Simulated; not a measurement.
## Ag(100) / 5.0 Å / 3 layers Fe(100) / 5.0 Å / Ag(100): current against voltage

How does Ag(100) / 5.0 Å / 3 layers Fe(100) / 5.0 Å / Ag(100) conduct as the bias rises, and where does the voltage fall?

Program: an electronic-structure code. Level of theory: plane-wave DFT, PBE, PAW files, collinear spin; density and current solved under bias between two reservoirs (Landauer), atoms on ideal sites; PAW set soft_1. Results are calculated unless marked as measured.

## (1) Starting point

The cell holds 27 atoms: 24 Ag and 3 Fe. Cell: a = 2.889 Å, b = 2.889 Å, c = 71.769 Å, α = 90.0°, β = 90.0°, γ = 90.0°. It derives from Ag and Fe. Regions: left lead, 12 atoms (12 Ag); right lead, 12 atoms (12 Ag); film, 3 atoms (3 Fe). Vacuum lies along c.

## (2) With a voltage probe of 50 meV

The density is solved on a 7×7 mesh with one point along the slab's normal, since vacuum closes the cell; the transmission takes a finer 12×12 mesh, because tunnelling weighs small parts of the zone. The current is taken at 300 K, and the energy step of 0.036 eV resolves that Fermi function; the density is filled with the wider smearing of 0.1 eV, which the coarser mesh needs. The outer part of each lead acts as a reservoir. The middle film gets a voltage probe: a level width of 0.05 eV and a Fermi level of its own, at which no net current enters it.

The input, input.yaml:

```yaml
crystal:
  lattice:
    - [2.8893797293, 0.0, 0.0]
    - [0.0, 2.8893797293, 0.0]
    - [0.0, 0.0, 71.7694826304]
  atoms:
    - { symbol: Ag, position: [0.0, 0.0, 0.0975344916] }
    - { symbol: Ag, position: [0.5, 0.5, 0.126002023] }
    - { symbol: Ag, position: [0.0, 0.0, 0.1544695544] }
    - { symbol: Ag, position: [0.5, 0.5, 0.1829370858] }
    - { symbol: Ag, position: [0.0, 0.0, 0.2114046172] }
    - { symbol: Ag, position: [0.5, 0.5, 0.2398721486] }
    - { symbol: Ag, position: [0.0, 0.0, 0.26833968] }
    - { symbol: Ag, position: [0.5, 0.5, 0.2968072114] }
    - { symbol: Ag, position: [0.0, 0.0, 0.3252747428] }
    - { symbol: Ag, position: [0.5, 0.5, 0.3537422741] }
    - { symbol: Ag, position: [0.0, 0.0, 0.3822098055] }
    - { symbol: Ag, position: [0.5, 0.5, 0.4106773369] }
    - { symbol: Fe, position: [0.0, 0.0, 0.4803448309], spin: 3.0 }
    - { symbol: Fe, position: [0.5, 0.5, 0.5], spin: 3.0 }
    - { symbol: Fe, position: [0.0, 0.0, 0.5196551691], spin: 3.0 }
    - { symbol: Ag, position: [0.5, 0.5, 0.5893226631] }
    - { symbol: Ag, position: [0.0, 0.0, 0.6177901945] }
    - { symbol: Ag, position: [0.5, 0.5, 0.6462577259] }
    - { symbol: Ag, position: [0.0, 0.0, 0.6747252572] }
    - { symbol: Ag, position: [0.5, 0.5, 0.7031927886] }
    - { symbol: Ag, position: [0.0, 0.0, 0.73166032] }
    - { symbol: Ag, position: [0.5, 0.5, 0.7601278514] }
    - { symbol: Ag, position: [0.0, 0.0, 0.7885953828] }
    - { symbol: Ag, position: [0.5, 0.5, 0.8170629142] }
    - { symbol: Ag, position: [0.0, 0.0, 0.8455304456] }
    - { symbol: Ag, position: [0.5, 0.5, 0.873997977] }
    - { symbol: Ag, position: [0.0, 0.0, 0.9024655084] }
magnetization:
  spin_polarized: true
kpoints:
  mp_grid: { grid: [7, 7, 1] }
hamiltonian:
  xc: pbe
  pseudopotentials: { kind: paw, paw: { folder: soft_1 } }
scf:
  occupations: { method: fermi_dirac, width: 0.1 }
  max_iter: 80
output:
  current_voltage:
    leads: [[5, 7], [20, 22]]
    bias: [0.5]
    kmesh: [12, 12]
    de: 0.036
    electrode_ends: [11, 15]
    voltage_probe: { sites: [12, 14], broadening: 0.05 }
  write_potential: true
  write_density: true
  volumetric_format: npy
```

On the command line:

```
dft run input.yaml --threads 4 --pin off --max-ram 15360MiB --backend cpu --events-out ev --progress --plain --runs-dir out
```

Numbers of over 12 decimals in the logs are rounded to 6 here.

What it wrote:

```text
Engine: dft, x86_64-unknown-linux-gnu
Pseudopotentials: kind: paw
Pseudopotential: Ag, paw, valence charge 19, recommended cutoff 420 eV (normal), soft_1/Ag.paw
Pseudopotential: Fe, paw, valence charge 16, recommended cutoff 420 eV (normal), soft_1/Fe.paw
Functional definition: PBE
  parameter kappa = 0.804
  parameter beta = 0.066725
  exchange = pbe_x(kappa = kappa, mu = beta*pi^2/3)
  correlation = pbe_c(beta = beta)
Crystal: 27 atoms, lattice volume = 599.169 Å³
Basis set: ecut = 420 eV, 11651 PW (Γ)
Bands: 308, of which v1, the nominal top of the filled ones, is band 252 counted from 1 (251 counted from 0)
Symmetry: 16 space group operations
Space group: P4/mmm (ITA 123), of the structure as read, at distance tolerance 8.4e-5 Å
Magnetic group: BNS 123.339 (UNI 999), of the structure as read, at distance tolerance 8.4e-5 Å
k-points: 10 of 49
Non-local potential: Ag, projectors of the file, l = 0: 3, l = 1: 2, l = 2: 2, l = 3: 1
Non-local potential: Fe, projectors of the file, l = 0: 3, l = 1: 2, l = 2: 3, l = 3: 1
PAW form: soft (Blöchl's): semilocal exchange-correlation on the pseudo side does not see the compensation charge
PAW one-centre angular grid: Ag, 590 points (default); XC on 64 Gauss nodes
PAW one-centre angular grid: Fe, 590 points (default); XC on 64 Gauss nodes
Starting moments: Σ|m| = 9 μB on 3 of 27 sites
Initial wavefunctions: pseudopotential atomic-orbital guess
Functional: x = pbe(κ = 0.804, μ = 0.219515), c = pbe(β = 0.066725)
SCF iter   1: F=—  HF=-195616.957274 eV  |F-HF|=—  |Δ(HF+E_count)|=         —  Δρ=3.59e-2 (↑3.10e-2 ↓3.59e-2)  dr2=4.25e2  dr2_m=4.60e-1  M=7.450 μB ∫|m|=7.572 μB  β_m=0.30  ethr=3.10e-3  ⟨swp⟩=5.5  Hψ=22755  notcnv=0  defer=233
Mixer restart at iter 1: flushing history
preconditioner: auto → LDOS  [metal: Δε(μ)=0.023 eV  Ē_g=9.186 eV  σ=0.100 eV  W_gap=0.06  n_scr=200 (ndim 8)  ℏωp=25.7 eV  f_vac=0.225  D(μ)=10.70/eV (n_scr^D=40)]
spin=Collinear: LDOS preconditioning applied to the charge; magnetization (m = ρ↑ − ρ↓) channel mixes plain (no charge-response kernel on spin).
SCF iter   2: F=—  HF=-195610.708462 eV  |F-HF|=—  |Δ(HF+E_count)|=    6.25e0  Δρ=1.65e-2 (↑1.50e-2 ↓1.65e-2)  dr2=1.20e2  dr2_m=2.10e-1  M=7.958 μB ∫|m|=8.163 μB  β_m=0.37  ethr=3.10e-3  ⟨swp⟩=2.0  Hψ=10217  notcnv=0  defer=713
SCF iter   3: F=—  HF=-195611.644334 eV  |F-HF|=—  |Δ(HF+E_count)|=   9.36e-1  Δρ=7.86e-3 (↑7.86e-3 ↓7.83e-3)  dr2=2.00e0  dr2_m=2.59e-1  M=8.676 μB ∫|m|=8.948 μB  β_m=0.41  ethr=3.10e-3  ⟨swp⟩=2.4  Hψ=8167  notcnv=0  defer=727
SCF iter   4: F=—  HF=-195612.032529 eV  |F-HF|=—  |Δ(HF+E_count)|=   3.88e-1  Δρ=4.94e-3 (↑4.94e-3 ↓4.57e-3)  dr2=5.93e-1  dr2_m=1.05e-1  M=8.828 μB ∫|m|=9.087 μB  β_m=0.60  ethr=3.98e-4  ⟨swp⟩=2.1  Hψ=7414  notcnv=0  defer=708
SCF iter   5: F=—  HF=-195612.207308 eV  |F-HF|=—  |Δ(HF+E_count)|=   1.75e-1  Δρ=2.52e-3 (↑2.50e-3 ↓2.52e-3)  dr2=2.08e-1  dr2_m=2.46e-3  M=8.766 μB ∫|m|=9.042 μB  β_m=0.47  ethr=1.18e-4  ⟨swp⟩=2.0  Hψ=11350  notcnv=0  defer=708
SCF iter   6: F=—  HF=-195612.177103 eV  |F-HF|=—  |Δ(HF+E_count)|=   3.02e-2  Δρ=4.42e-4 (↑3.71e-4 ↓4.42e-4)  dr2=6.18e-2  dr2_m=3.73e-4  M=8.763 μB ∫|m|=9.045 μB  β_m=0.54  ethr=4.12e-5  ⟨swp⟩=2.0  Hψ=11435  notcnv=0  defer=708
SCF iter   7: F=—  HF=-195612.181635 eV  |F-HF|=—  |Δ(HF+E_count)|=   4.53e-3  Δρ=3.03e-4 (↑1.80e-4 ↓3.03e-4)  dr2=3.42e-3  dr2_m=2.35e-4  M=8.735 μB ∫|m|=9.028 μB  β_m=0.65  ethr=1.23e-5  ⟨swp⟩=2.0  Hψ=7118  notcnv=0  defer=708
SCF iter   8: F=—  HF=-195612.182067 eV  |F-HF|=—  |Δ(HF+E_count)|=   4.32e-4  Δρ=1.35e-4 (↑8.94e-5 ↓1.35e-4)  dr2=5.89e-4  dr2_m=2.23e-5  M=8.739 μB ∫|m|=9.035 μB  β_m=0.59  ethr=6.78e-7  ⟨swp⟩=2.1  Hψ=8369  notcnv=0  defer=708
SCF iter   9: F=—  HF=-195612.182097 eV  |F-HF|=—  |Δ(HF+E_count)|=   2.99e-5  Δρ=3.10e-5 (↑2.91e-5 ↓3.10e-5)  dr2=1.21e-4  dr2_m=3.52e-6  M=8.736 μB ∫|m|=9.034 μB  β_m=0.70  ethr=1.17e-7  ⟨swp⟩=2.0  Hψ=8979  notcnv=0  defer=708
SCF iter  10: F=—  HF=-195612.182103 eV  |F-HF|=—  |Δ(HF+E_count)|=   5.97e-6  Δρ=1.22e-5 (↑1.22e-5 ↓1.05e-5)  dr2=9.39e-6  dr2_m=1.42e-7  M=8.736 μB ∫|m|=9.034 μB  β_m=0.71  ethr=2.39e-8  ⟨swp⟩=2.0  Hψ=8162  notcnv=0  defer=708
SCF iter  11: F=—  HF=-195612.182105 eV  |F-HF|=—  |Δ(HF+E_count)|=   1.73e-6  Δρ=7.42e-6 (↑5.47e-6 ↓7.42e-6)  dr2=8.20e-7  dr2_m=9.99e-8  M=8.736 μB ∫|m|=9.034 μB  β_m=0.71  ethr=1.86e-9  ⟨swp⟩=2.0  Hψ=9167  notcnv=0  defer=708
SCF iter  12: F=—  HF=-195612.182105 eV  |F-HF|=—  |Δ(HF+E_count)|=   2.36e-7  Δρ=4.63e-6 (↑3.14e-6 ↓4.63e-6)  dr2=2.52e-7  dr2_m=3.41e-8  M=8.736 μB ∫|m|=9.034 μB  β_m=0.69  ethr=1.63e-10  ⟨swp⟩=2.2  Hψ=10084  notcnv=0  defer=708
SCF iter  13: F=—  HF=-195612.182105 eV  |F-HF|=—  |Δ(HF+E_count)|=   3.75e-8  Δρ=3.42e-6 (↑3.42e-6 ↓1.56e-6)  dr2=1.14e-7  dr2_m=1.10e-8  M=8.736 μB ∫|m|=9.034 μB  β_m=0.57  ethr=5.01e-11  ⟨swp⟩=2.5  Hψ=10839  notcnv=0  defer=708
SCF iter  14: F=—  HF=-195612.182105 eV  |F-HF|=—  |Δ(HF+E_count)|=   1.86e-8  Δρ=2.60e-6 (↑2.08e-6 ↓2.60e-6)  dr2=7.37e-7  dr2_m=1.73e-9  M=8.736 μB ∫|m|=9.034 μB  β_m=0.49  ethr=2.25e-11  ⟨swp⟩=2.9  Hψ=10960  notcnv=0  defer=708
SCF iter  15: F=-195612.182105 eV  HF=-195612.182105 eV  |F-HF|=4.92e-8  |Δ(HF+E_count)|=   8.09e-9  Δρ=7.05e-7 (↑4.42e-7 ↓7.05e-7)  dr2=4.98e-8  dr2_m=1.75e-10  M=8.736 μB ∫|m|=9.034 μB  ethr=1.98e-11  ⟨swp⟩=11.9  Hψ=30284  notcnv=0
SCF 1 converged in 15 iterations: F = -195612.182105 eV  dr2 = 4.98e-8
  greatest PAW one-centre occupation: 1.001 electrons in one spin orbital (limit 2), on the Fe atom at site 14 (counted from 0), in its partial waves of l = 1
bias +0 V, iteration  1: dr2 9.99e-2 eV, mean Fermi level 11.8120 eV
bias +0 V, iteration  2: dr2 4.67e-2 eV, mean Fermi level 11.8124 eV
bias +0 V, iteration  3: dr2 5.55e-3 eV, mean Fermi level 11.8142 eV
bias +0 V, iteration  4: dr2 1.61e-4 eV, mean Fermi level 11.8152 eV
bias +0 V, iteration  5: dr2 1.15e-4 eV, mean Fermi level 11.8152 eV
bias +0 V, iteration  6: dr2 2.76e-4 eV, mean Fermi level 11.8155 eV
bias +0 V, iteration  7: dr2 3.72e-5 eV, mean Fermi level 11.8153 eV
bias +0 V, iteration  8: dr2 7.33e-7 eV, mean Fermi level 11.8152 eV
bias +0 V, iteration  9: dr2 2.53e-6 eV, mean Fermi level 11.8152 eV
bias +0 V, iteration 10: dr2 6.30e-8 eV, mean Fermi level 11.8151 eV
transmission: 241 of 2408 steps passed
transmission: 485 of 2408 steps passed
[...]
transmission: 2408 of 2408 steps passed
bias +0.5 V, iteration  1: dr2 3.94e1 eV, mean Fermi level 11.8239 eV
bias +0.5 V, iteration  2: dr2 6.73e0 eV, mean Fermi level 11.8170 eV
bias +0.5 V, iteration  3: dr2 1.88e-1 eV, mean Fermi level 11.8172 eV
bias +0.5 V, iteration  4: dr2 8.88e-4 eV, mean Fermi level 11.8146 eV
bias +0.5 V, iteration  5: dr2 2.69e-4 eV, mean Fermi level 11.8141 eV
bias +0.5 V, iteration  6: dr2 6.48e-4 eV, mean Fermi level 11.8137 eV
bias +0.5 V, iteration  7: dr2 7.54e-5 eV, mean Fermi level 11.8143 eV
bias +0.5 V, iteration  8: dr2 1.39e-5 eV, mean Fermi level 11.8142 eV
bias +0.5 V, iteration  9: dr2 1.01e-6 eV, mean Fermi level 11.8142 eV
bias +0.5 V, iteration 10: dr2 1.76e-6 eV, mean Fermi level 11.8142 eV
bias +0.5 V, iteration 11: dr2 7.77e-7 eV, mean Fermi level 11.8142 eV
bias +0.5 V, iteration 12: dr2 9.19e-8 eV, mean Fermi level 11.8142 eV
transmission: 248 of 2464 steps passed
transmission: 496 of 2464 steps passed
[...]
transmission: 2464 of 2464 steps passed
bias +0.5 V, iteration  1: dr2 7.77e-1 eV, mean Fermi level 11.7945 eV
bias +0.5 V, iteration  2: dr2 3.16e-1 eV, mean Fermi level 11.7976 eV
bias +0.5 V, iteration  3: dr2 4.13e-3 eV, mean Fermi level 11.8092 eV
bias +0.5 V, iteration  4: dr2 2.04e-3 eV, mean Fermi level 11.8071 eV
bias +0.5 V, iteration  5: dr2 1.60e-4 eV, mean Fermi level 11.8080 eV
bias +0.5 V, iteration  6: dr2 2.81e-4 eV, mean Fermi level 11.8078 eV
bias +0.5 V, iteration  7: dr2 1.90e-5 eV, mean Fermi level 11.8083 eV
bias +0.5 V, iteration  8: dr2 9.08e-6 eV, mean Fermi level 11.8082 eV
bias +0.5 V, iteration  9: dr2 2.83e-6 eV, mean Fermi level 11.8082 eV
bias +0.5 V, iteration 10: dr2 1.43e-6 eV, mean Fermi level 11.8082 eV
bias +0.5 V, iteration 11: dr2 1.92e-8 eV, mean Fermi level 11.8082 eV
transmission: 248 of 2464 steps passed
transmission: 496 of 2464 steps passed
[...]
transmission: 2464 of 2464 steps passed
bias +0.5 V, iteration  1: dr2 2.42e-1 eV, mean Fermi level 11.8192 eV
bias +0.5 V, iteration  2: dr2 7.28e-2 eV, mean Fermi level 11.8169 eV
bias +0.5 V, iteration  3: dr2 6.65e-4 eV, mean Fermi level 11.8110 eV
bias +0.5 V, iteration  4: dr2 7.76e-4 eV, mean Fermi level 11.8127 eV
bias +0.5 V, iteration  5: dr2 7.77e-5 eV, mean Fermi level 11.8115 eV
bias +0.5 V, iteration  6: dr2 1.81e-5 eV, mean Fermi level 11.8117 eV
bias +0.5 V, iteration  7: dr2 1.93e-5 eV, mean Fermi level 11.8117 eV
bias +0.5 V, iteration  8: dr2 8.59e-7 eV, mean Fermi level 11.8116 eV
bias +0.5 V, iteration  9: dr2 6.29e-7 eV, mean Fermi level 11.8116 eV
bias +0.5 V, iteration 10: dr2 6.62e-7 eV, mean Fermi level 11.8116 eV
bias +0.5 V, iteration 11: dr2 2.31e-7 eV, mean Fermi level 11.8116 eV
bias +0.5 V, iteration 12: dr2 1.23e-8 eV, mean Fermi level 11.8116 eV
transmission: 248 of 2464 steps passed
transmission: 496 of 2464 steps passed
[...]
transmission: 2464 of 2464 steps passed
WARN: The output density's exchange-correlation potential varies sharply where the density is thin. Do not read a vacuum level from v_tot or v_xc, or from such a field of the output density. On a cell that repeats whose density bears no net charge and no dipole along the vacuum's axis use v_es (v_loc + v_h of the components); under efield.dipole_correction with no amplitude use v_es + v_field, which holds any externa [...]
SCF converged after 15 iterations
Magnetization: 8.7364 μB (256.3682 up, 247.6318 down)
Absolute magnetization: 9.0349 μB (∫|ρ↑−ρ↓|, with the PAW one-centre terms)
Spin contamination: 0.4422 ħ² per cell (⟨S²⟩ above its minimum at these occupations)
Per-site moments (μB) at R_I (Å): [(-0.000101046, 1.191869), (-9.087412023984958e-5, 1.191869), (-8.469313629578669e-5, 1.191869), (-9.369548603193405e-5, 1.191869), (-9.06203371222086e-5, 1.191869), (-9.695917943622536e-5, 1.191869), (-0.000102661, 1.191869), (-0.000108502, 1.191869), (-5.247967150572141e-5, 1.191869), (-5.6440919440543776e-5, 1.191869), (-0.000128736, 1.191869), (-4.457494580515914e-5, 1.191869), ( [...]
Free energy (F): -195612.182105 eV
Harris-Foulkes:  -195612.182105 eV  (|F-HF|=4.92e-8)
Internal energy: -195611.877787 eV  (E = F + TS)
E sigma→0 (E₀):  -195612.029946 eV
Entropy (-TS):   -0.304318 eV (-11.271 meV/atom)
Fermi energy:    11.803630 eV
--- Per-component energies (eV) ---
  E_band       = -9098.205087
  E_kinetic    = 12208.812895
  E_local      = -711221.710274  (includes V_loc(G=0)·N_el)
  E_nonlocal   = 1641.486438
  E_hartree    = 353257.402370
  E_xc         = -4142.122381
  E_vxc        = -5248.174209  (∫ρ·V_xc dr)
  E_paw        = -99084.302223  (= ΣΔE_a)
  E_vpaw       = -12993.467569  (= ΣTr[D̂ρ^β])
  E_aug_tail   = 0.005826  (compensation charges beyond the density's cutoff)
  E_ewald      = 251728.549563
  E_smearing   = -0.304318  (= −TS)
  E_closure    = 0.000000  (closes the sum)
  Σ components = -195612.182105   (vs F -195612.182105, Δ=0.00e0)
--- Band table (eV; the first three rows and the last of 20) ---
  k-point 0 ↑: bands = [... 248 lower, 9.1245, 9.1701, 9.1701, 9.3289, 9.3289, 9.3537, 9.6136, 9.8771, ... 52 higher]
  k-point 1 ↑: bands = [... 248 lower, 9.1621, 9.1978, 9.2037, 9.5692, 9.7639, 9.8023, 9.9320, 9.9940, ... 52 higher]
  k-point 2 ↑: bands = [... 248 lower, 9.4120, 9.5548, 9.7013, 10.0672, 10.1158, 10.2463, 10.2539, 10.3445, ... 52 higher]
  k-point 9 ↓: bands = [... 248 lower, 13.7253, 13.8875, 13.9560, 13.9627, 14.0527, 14.0527, 14.4715, 14.4716, ... 52 higher]
--- Current–voltage curve ---
  leads      : [5, 7] from 7.00 to 29.47 and [20, 22] from 42.30 to 64.77 Å, reservoirs outside 21.30 and 50.47
  electrodes : end at 29.47 and 42.30 Å
  density    : 326 bands, filled at a thermal energy of 1.000e-1 eV; current at 300 K
  bias (V)   current (A)   every other point   every other energy   edges, levels   drop (V)   electrons moved   misfit (meV)   iterations
        +0      0.0000e0            0.0000e0             0.0000e0        0.0000e0     +0.000            0.00e0           87.5   10
      +0.5     1.6484e-6           1.4228e-6            1.6490e-6      4.8970e-12     +0.478           4.48e-3           87.3   35
  At 0 V the conductance is 3.0673e-6 S, 3.6740e13 S/m².
```

The job ended after 24 min (4 threads of Intel Xeon Platinum 8488C (Sapphire Rapids), shared host; peak memory 6.6 GiB).

In the SCF lines HF is the Harris–Foulkes energy and dr2 the Hartree energy of the density residual, in eV; the loop may stop once dr2 is under the threshold and the program's other checks hold. Hψ counts applications of the Hamiltonian.

Numbers from this step:

| Quantity | Value |
| --- | --- |
| free energy | -195612.1821 eV |
| energy at zero smearing | -195612.0299 eV |
| Fermi energy | 11.80 eV |
| magnetization | 8.736 μB |
| absolute magnetization | 9.035 μB |
| conductance at 0 V | 3.67e13 S/m² |
| conductance at 0 V per cell | 0.03959 G₀ |
| current at 0.5 V | 1.65e-6 A |
| voltage drop at 0.5 V | 0.4782 V |
| cell area | 8.349 Å² |
| I/V at the lowest positive bias, per cell | 0.04255 G₀ |

Cell area 8.349 Å². Table of current through one cell by bias:

| bias (V) | I (μA) | current ampere up (μA) | current_ampere down (μA) |
| --- | --- | --- | --- |
| 0.000 | 0 | 0 | 0 |
| 0.500 | 1.65 | 0.598 | 1.05 |

Curves for up to five of the biases; the window between the two Fermi levels is ±V/2. Table of transmission per spin, zone mean, spin up by energy, zero at the mean Fermi level; read off at these points:

| energy (eV) | 0 V | 0.5 V |
| --- | --- | --- |
| -0.540 | - | 0.00310 |
| -0.504 | - | 0.00313 |
| -0.468 | - | 0.00317 |
| -0.432 | - | 0.00336 |
| -0.396 | - | 0.00374 |
| -0.360 | - | 0.00440 |
| -0.324 | - | 0.00560 |
| -0.288 | 0.00957 | 0.00780 |
| -0.252 | 0.0105 | 0.0102 |
| -0.216 | 0.00998 | 0.0107 |
| -0.180 | 0.00940 | 0.0101 |
| -0.144 | 0.00957 | 0.00967 |
| -0.108 | 0.0104 | 0.0101 |
| -0.072 | 0.0117 | 0.0111 |
| -0.036 | 0.0135 | 0.0126 |
| 0.000 | 0.0158 | 0.0145 |
| 0.036 | 0.0186 | 0.0170 |
| 0.072 | 0.0221 | 0.0201 |
| 0.108 | 0.0262 | 0.0237 |
| 0.144 | 0.0309 | 0.0280 |
| 0.180 | 0.0365 | 0.0330 |
| 0.216 | 0.0432 | 0.0388 |
| 0.252 | 0.0503 | 0.0456 |
| 0.288 | 0.0558 | 0.0526 |
| 0.324 | - | 0.0572 |
| 0.360 | - | 0.0602 |
| 0.396 | - | 0.0620 |
| 0.432 | - | 0.0634 |
| 0.468 | - | 0.0651 |
| 0.504 | - | 0.0671 |
| 0.540 | - | 0.0694 |

Curves for up to five of the biases; the window between the two Fermi levels is ±V/2. Table of transmission per spin, zone mean, spin down by energy, zero at the mean Fermi level; read off at these points:

| energy (eV) | 0 V | 0.5 V |
| --- | --- | --- |
| -0.540 | - | 0.00238 |
| -0.504 | - | 0.00212 |
| -0.468 | - | 0.00244 |
| -0.432 | - | 0.00282 |
| -0.396 | - | 0.00351 |
| -0.360 | - | 0.00502 |
| -0.324 | - | 0.00680 |
| -0.288 | 0.00780 | 0.00764 |
| -0.252 | 0.00879 | 0.00820 |
| -0.216 | 0.00965 | 0.00936 |
| -0.180 | 0.00957 | 0.00979 |
| -0.144 | 0.00936 | 0.00967 |
| -0.108 | 0.00910 | 0.00939 |
| -0.072 | 0.00999 | 0.00943 |
| -0.036 | 0.0128 | 0.0110 |
| 0.000 | 0.0172 | 0.0145 |
| 0.036 | 0.0213 | 0.0191 |
| 0.072 | 0.0227 | 0.0222 |
| 0.108 | 0.0216 | 0.0226 |
| 0.144 | 0.0203 | 0.0212 |
| 0.180 | 0.0202 | 0.0204 |
| 0.216 | 0.0216 | 0.0208 |
| 0.252 | 0.0249 | 0.0230 |
| 0.288 | 0.0308 | 0.0276 |
| 0.324 | - | 0.0336 |
| 0.360 | - | 0.0400 |
| 0.396 | - | 0.0463 |
| 0.432 | - | 0.0501 |
| 0.468 | - | 0.0498 |
| 0.504 | - | 0.0477 |
| 0.540 | - | 0.0491 |

The open channels of the leads at 0 V, zone mean by energy, zero at the Fermi level:

| energy (eV) | channels left up | channels_left down | channels right up | channels_right down |
| --- | --- | --- | --- | --- |
| -0.288 | 0.868 | 0.868 | 0.868 | 0.868 |
| -0.252 | 0.924 | 0.924 | 0.924 | 0.924 |
| -0.216 | 0.924 | 0.924 | 0.924 | 0.924 |
| -0.180 | 0.924 | 0.924 | 0.924 | 0.924 |
| -0.144 | 0.924 | 0.924 | 0.924 | 0.924 |
| -0.108 | 0.924 | 0.924 | 0.924 | 0.924 |
| -0.072 | 0.924 | 0.924 | 0.924 | 0.924 |
| -0.036 | 0.868 | 0.868 | 0.868 | 0.868 |
| 0.000 | 0.896 | 0.896 | 0.896 | 0.896 |
| 0.036 | 0.896 | 0.896 | 0.896 | 0.896 |
| 0.072 | 0.896 | 0.896 | 0.896 | 0.896 |
| 0.108 | 0.896 | 0.896 | 0.896 | 0.896 |
| 0.144 | 0.951 | 0.951 | 0.951 | 0.951 |
| 0.180 | 0.951 | 0.951 | 0.951 | 0.951 |
| 0.216 | 0.951 | 0.951 | 0.951 | 0.951 |
| 0.252 | 0.951 | 0.951 | 0.951 | 0.951 |
| 0.288 | 0.951 | 0.951 | 0.951 | 0.951 |

Hartree potential energy less that at 0 V, planar mean, 0.5 V against z:

| z (Å) | Hartree potential energy less that at 0 V, planar mean, 0.5 V (eV) |
| --- | --- |
| 0.0 | -4.7e-4 |
| 2.5 | 0.115 |
| 5.0 | 0.223 |
| 7.5 | 0.245 |
| 10.0 | 0.245 |
| 12.5 | 0.243 |
| 15.0 | 0.241 |
| 17.5 | 0.239 |
| 20.0 | 0.238 |
| 22.5 | 0.236 |
| 25.0 | 0.238 |
| 27.5 | 0.238 |
| 30.0 | 0.239 |
| 32.5 | 0.0977 |
| 35.0 | 0.0229 |
| 37.5 | 0.0205 |
| 40.0 | -0.147 |
| 42.5 | -0.244 |
| 45.0 | -0.242 |
| 47.5 | -0.241 |
| 50.0 | -0.241 |
| 52.5 | -0.243 |
| 55.0 | -0.245 |
| 57.5 | -0.248 |
| 60.0 | -0.251 |
| 62.5 | -0.252 |
| 65.0 | -0.253 |
| 67.5 | -0.197 |
| 70.0 | -0.0821 |

The biased cycles converged, and the potential of a lead differs from one period to the next by at most 87 meV, more than the few hundredths of an eV wanted.

By hand: at 0.5 V the transmission averages 0.0169 per spin between −V/2 and V/2, so I ≈ G0 T V = 7.748×10⁻⁵ S × 0.0169 × 0.5 V = 6.5e-7 A, against 1.6e-6 A from the program's sum. The listed transmission is the coherent part alone; the rest of the current passes by way of the voltage probe.

(Continued in part 2 of 2.)

[Logs are printed without paths, hosts, clocks, repeated set-up lines and the standing remarks that a program may print on its own settings, such as how far it seeks lower states.]

[Hosts, paths, dates, database ids (printed as entryN), source tags and the programs' standing remarks are cut or masked in the printed files.]
